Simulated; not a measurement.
# I(V) of Re(0001) / 5.0 Å / 1 layer Zn(0001) / 5.0 Å / Re(0001), part 2 of 2

Wanted: I(V), the biased transmission and the potential profile of Re(0001) / 5.0 Å / 1 layer Zn(0001) / 5.0 Å / Re(0001).

unnamed code; plane-wave DFT, PBE, PAW files; density and current solved under bias between two reservoirs (Landauer), atoms on ideal sites; PAW set soft_1.

So far. Step 2 (With a voltage probe of 50 meV): The biased cycles converged, and the potential of a lead differs from one period to the next by at most 102 meV, more than the few hundredths of an eV wanted.

### 3. Coherent transport alone

The probe is taken away, which leaves coherent transport: elastic scattering and the film's resonances stay, the loss of phase and energy in the film goes, and states bound in the film are filled by rule, by the side they lie on.

Contents of input.yaml:

```yaml
crystal:
  lattice:
    - [2.7608, 0.0, 0.0]
    - [-1.3804, 2.3909229348, 0.0]
    - [0.0, 0.0, 68.582]
  atoms:
    - { symbol: Re, position: [0.3333333333, 0.6666666667, 0.1020675979] }
    - { symbol: Re, position: [0.6666666667, 0.3333333333, 0.1345702954] }
    - { symbol: Re, position: [0.3333333333, 0.6666666667, 0.1670729929] }
    - { symbol: Re, position: [0.6666666667, 0.3333333333, 0.1995756904] }
    - { symbol: Re, position: [0.3333333333, 0.6666666667, 0.2320783879] }
    - { symbol: Re, position: [0.6666666667, 0.3333333333, 0.2645810854] }
    - { symbol: Re, position: [0.3333333333, 0.6666666667, 0.2970837829] }
    - { symbol: Re, position: [0.6666666667, 0.3333333333, 0.3295864804] }
    - { symbol: Re, position: [0.3333333333, 0.6666666667, 0.3620891779] }
    - { symbol: Re, position: [0.6666666667, 0.3333333333, 0.3945918754] }
    - { symbol: Re, position: [0.3333333333, 0.6666666667, 0.4270945729] }
    - { symbol: Zn, position: [0.6666666667, 0.3333333333, 0.5] }
    - { symbol: Re, position: [0.3333333333, 0.6666666667, 0.5729054271] }
    - { symbol: Re, position: [0.6666666667, 0.3333333333, 0.6054081246] }
    - { symbol: Re, position: [0.3333333333, 0.6666666667, 0.6379108221] }
    - { symbol: Re, position: [0.6666666667, 0.3333333333, 0.6704135196] }
    - { symbol: Re, position: [0.3333333333, 0.6666666667, 0.7029162171] }
    - { symbol: Re, position: [0.6666666667, 0.3333333333, 0.7354189146] }
    - { symbol: Re, position: [0.3333333333, 0.6666666667, 0.7679216121] }
    - { symbol: Re, position: [0.6666666667, 0.3333333333, 0.8004243096] }
    - { symbol: Re, position: [0.3333333333, 0.6666666667, 0.8329270071] }
    - { symbol: Re, position: [0.6666666667, 0.3333333333, 0.8654297046] }
    - { symbol: Re, position: [0.3333333333, 0.6666666667, 0.8979324021] }
kpoints:
  mp_grid: { grid: [8, 8, 1] }
hamiltonian:
  xc: pbe
  pseudopotentials: { kind: paw, paw: { folder: soft_1 } }
scf:
  occupations: { method: fermi_dirac, width: 0.1 }
  max_iter: 80
output:
  current_voltage:
    leads: [[4, 6], [16, 18]]
    bias: [0.5]
    kmesh: [16, 16]
    de: 0.036
    electrode_ends: [10, 12]
  write_potential: true
  write_density: true
  volumetric_format: npy
```

Command:

```console
> dft run input.yaml --threads 4 --pin off --max-ram 15360MiB --backend cpu --events-out ev --progress --plain --runs-dir out
```

Numbers of over 12 decimals in the logs are rounded to 6 here.

The program printed:

```text
[...]
Crystal: 23 atoms, lattice volume = 452.700 Å³
Basis set: ecut = 420 eV, 8827 PW (Γ)
Bands: 206, of which v1, the nominal top of the filled ones, is band 171 counted from 1 (170 counted from 0)
Symmetry: 12 space group operations
[...]
k-points: 10 of 64 (time reversal used)
[...]
SCF iter   1: F=—  HF=-242447.788123 eV  |F-HF|=—  |Δ(HF+E_count)|=         —  Δρ=5.69e-2  dr2=4.06e2  ethr=3.10e-3  ⟨swp⟩=7.9  Hψ=8728  notcnv=0  defer=9
[...]
SCF iter  12: F=-242438.771519 eV  HF=-242438.771519 eV  |F-HF|=1.77e-8  |Δ(HF+E_count)|=   1.07e-8  Δρ=1.44e-6  dr2=2.64e-8  ethr=2.92e-11  ⟨swp⟩=11.6  Hψ=7492  notcnv=0
SCF 1 converged in 12 iterations: F = -242438.771519 eV  dr2 = 2.64e-8
[...]
bias +0 V, iteration  1: dr2 2.30e-1 eV, mean Fermi level 16.4616 eV
bias +0 V, iteration  2: dr2 1.69e-3 eV, mean Fermi level 16.4611 eV
bias +0 V, iteration  3: dr2 8.75e-4 eV, mean Fermi level 16.4619 eV
bias +0 V, iteration  4: dr2 2.97e-5 eV, mean Fermi level 16.4621 eV
bias +0 V, iteration  5: dr2 2.03e-6 eV, mean Fermi level 16.4623 eV
bias +0 V, iteration  6: dr2 2.63e-7 eV, mean Fermi level 16.4624 eV
bias +0 V, iteration  7: dr2 3.43e-8 eV, mean Fermi level 16.4624 eV
bias +0.5 V, iteration  1: dr2 6.71e2 eV, mean Fermi level 16.4713 eV
bias +0.5 V, iteration  2: dr2 1.80e2 eV, mean Fermi level 16.4585 eV
bias +0.5 V, iteration  3: dr2 8.97e-1 eV, mean Fermi level 16.4645 eV
bias +0.5 V, iteration  4: dr2 3.37e-2 eV, mean Fermi level 16.4616 eV
bias +0.5 V, iteration  5: dr2 1.56e-3 eV, mean Fermi level 16.4608 eV
bias +0.5 V, iteration  6: dr2 1.00e-4 eV, mean Fermi level 16.4605 eV
bias +0.5 V, iteration  7: dr2 2.66e-5 eV, mean Fermi level 16.4605 eV
bias +0.5 V, iteration  8: dr2 2.15e-6 eV, mean Fermi level 16.4605 eV
bias +0.5 V, iteration  9: dr2 1.85e-7 eV, mean Fermi level 16.4605 eV
bias +0.5 V, iteration 10: dr2 1.90e-8 eV, mean Fermi level 16.4605 eV
transmission: 144 of 1440 steps passed
transmission: 288 of 1440 steps passed
[...]
transmission: 1440 of 1440 steps passed
[...]
SCF converged after 12 iterations
Free energy (F): -242438.771519 eV
[...]
Internal energy: -242438.076363 eV  (E = F + TS)
E sigma→0 (E₀):  -242438.423941 eV
Entropy (-TS):   -0.695156 eV (-30.224 meV/atom)
Fermi energy:    16.454959 eV
[...]
--- Band table (eV; the first three rows and the last of 10) ---
  k-point 0: bands = [... 167 lower, 15.3826, 15.3826, 15.4759, 15.5264, 15.5264, 15.5264, 15.5264, 15.6619, ... 31 higher]
  k-point 1: bands = [... 167 lower, 15.5188, 15.5188, 15.5288, 15.6279, 15.6674, 15.6762, 15.6762, 15.7379, ... 31 higher]
  k-point 2: bands = [... 167 lower, 15.8071, 16.0600, 16.0600, 16.3379, 16.3379, 16.6343, 16.6343, 16.6923, ... 31 higher]
  k-point 9: bands = [... 167 lower, 16.4036, 16.4037, 16.6070, 16.6070, 16.9861, 16.9864, 17.3655, 17.5790, ... 31 higher]
--- Current–voltage curve ---
[...]
electrodes : end at 29.29 and 39.29 Å
  density    : 309 bands, filled at a thermal energy of 1.000e-1 eV; current at 300 K
[...]
At 0 V the conductance is 2.7099e-6 S, 4.1054e13 S/m².
```

It took 5.8 min on 4 threads of Arm Neoverse V2, shared host; peak memory 3.4 GiB; 19 min of CPU time.

This step gave:

```yaml
conductance_at_0_v: 4.11e13 S/m²
conductance_at_0_v_per_cell: 0.03498 G₀
current_at_0p5_v: 9.21e-7 A
voltage_drop_at_0p5_v: 0.4807 V
i_v_at_the_lowest_positive_bias_per_cell: 0.02378 G₀
```

Cell area 6.601 Å². Table of current through one cell, I by bias:

| bias (V) | current through one cell, I (μA) |
| --- | --- |
| 0.000 | 0 |
| 0.500 | 0.921 |

Curves for up to five of the biases; the window between the two Fermi levels is ±V/2. Transmission per spin, zone mean against energy, zero at the mean Fermi level; read off at these points:

| energy (eV) | 0 V | 0.5 V |
| --- | --- | --- |
| -0.540 | - | 0.0332 |
| -0.504 | - | 0.0309 |
| -0.468 | - | 0.0316 |
| -0.432 | - | 0.0329 |
| -0.396 | - | 0.0308 |
| -0.360 | - | 0.0113 |
| -0.324 | - | 0.0205 |
| -0.288 | 0.0396 | 0.00827 |
| -0.252 | 0.0308 | 0.00686 |
| -0.216 | 0.0296 | 0.0214 |
| -0.180 | 0.0343 | 0.0139 |
| -0.144 | 0.0570 | 0.00966 |
| -0.108 | 0.0417 | 0.00903 |
| -0.072 | 0.0560 | 0.00791 |
| -0.036 | 0.0120 | 0.00839 |
| 0.000 | 0.0323 | 0.0106 |
| 0.036 | 0.0439 | 0.0343 |
| 0.072 | 0.0409 | 0.0352 |
| 0.108 | 0.0427 | 0.0349 |
| 0.144 | 0.0499 | 0.0370 |
| 0.180 | 0.0635 | 0.0249 |
| 0.216 | 0.0611 | 0.0264 |
| 0.252 | 0.0961 | 0.0518 |
| 0.288 | 0.0994 | 0.0728 |
| 0.324 | - | 0.0684 |
| 0.360 | - | 0.0630 |
| 0.396 | - | 0.0629 |
| 0.432 | - | 0.0645 |
| 0.468 | - | 0.0770 |
| 0.504 | - | 0.0945 |
| 0.540 | - | 0.101 |

Table of open channels of the leads at 0 V, zone mean by energy, zero at the Fermi level:

| energy (eV) | channels left | channels right |
| --- | --- | --- |
| -0.288 | 1.40 | 1.40 |
| -0.252 | 1.38 | 1.38 |
| -0.216 | 1.47 | 1.47 |
| -0.180 | 1.42 | 1.42 |
| -0.144 | 1.45 | 1.45 |
| -0.108 | 1.33 | 1.33 |
| -0.072 | 1.26 | 1.26 |
| -0.036 | 1.26 | 1.26 |
| 0.000 | 1.23 | 1.23 |
| 0.036 | 1.28 | 1.28 |
| 0.072 | 1.30 | 1.30 |
| 0.108 | 1.21 | 1.21 |
| 0.144 | 1.21 | 1.21 |
| 0.180 | 1.21 | 1.21 |
| 0.216 | 1.27 | 1.27 |
| 0.252 | 1.29 | 1.29 |
| 0.288 | 1.29 | 1.29 |

Hartree potential energy less that at 0 V, planar mean, 0.5 V against z:

| z (Å) | Hartree potential energy less that at 0 V, planar mean, 0.5 V (eV) |
| --- | --- |
| 2.5 | 0.118 |
| 5.0 | 0.231 |
| 7.5 | 0.248 |
| 10.0 | 0.248 |
| 12.5 | 0.247 |
| 15.0 | 0.246 |
| 17.5 | 0.242 |
| 20.0 | 0.242 |
| 22.5 | 0.237 |
| 25.0 | 0.239 |
| 27.5 | 0.235 |
| 30.0 | 0.228 |
| 32.5 | 0.0991 |
| 35.0 | 0.0460 |
| 37.5 | -0.190 |
| 40.0 | -0.239 |
| 42.5 | -0.237 |
| 45.0 | -0.240 |
| 47.5 | -0.243 |
| 50.0 | -0.246 |
| 52.5 | -0.249 |
| 55.0 | -0.251 |
| 57.5 | -0.251 |
| 60.0 | -0.252 |
| 62.5 | -0.252 |
| 65.0 | -0.177 |
| 67.5 | -0.0566 |

The conductance at 0 V is 4.1e13 S/m², 1.7 % over the 4.0e13 S/m² of the last finished run.

### 4. What came out

```yaml
conductance_at_0_v_with_the_probe: 4.0e13 S/m²
current_density_at_0p5_v_with_the_probe: 1.53e13 A/m²
voltage_drop_at_0p5_v_with_the_probe: 0.480 V
```

**Reading.** With the voltage probe the junction passes 1.5e13 A/m² at 0.5 V and has a conductance of 4.0e13 S/m² at 0 V. With 0.034 G0 per surface cell the junction is in the tunnelling regime. 95.9 % of the bias falls between the cuts in the two leads at 0.5 V, the rest at the reservoirs. The conductance at 0 V is 1.3 times I/V at 0.5 V: with the probe the transmission lists the coherent part alone, so this isn't traced here. The leads' potential fails to repeat by up to 102 meV, more than the few hundredths of an eV wanted. On every other k-point the current with the probe differs by up to 11 % (at 0.5 V), so the mesh isn't converged. On every other k-point the current without the probe differs by up to 8.4 % (at 0.5 V), a sign, though no proof, that the mesh serves. With the voltage probe the current at 0.5 V is 1.09 times that of coherent transport alone, a difference no larger than the currents' own change on the half mesh. Spin-orbit coupling is left out, which matters for Re. Zn(0001) is stretched by 3.6 % in plane to fit Re(0001).

[Logs are printed without paths, hosts, clocks, repeated set-up lines and the standing remarks that a program may print on its own settings, such as how far it seeks lower states.]

[Hosts, paths, dates, database ids (printed as entryN), source tags and the programs' standing remarks are cut or masked in the printed files.]
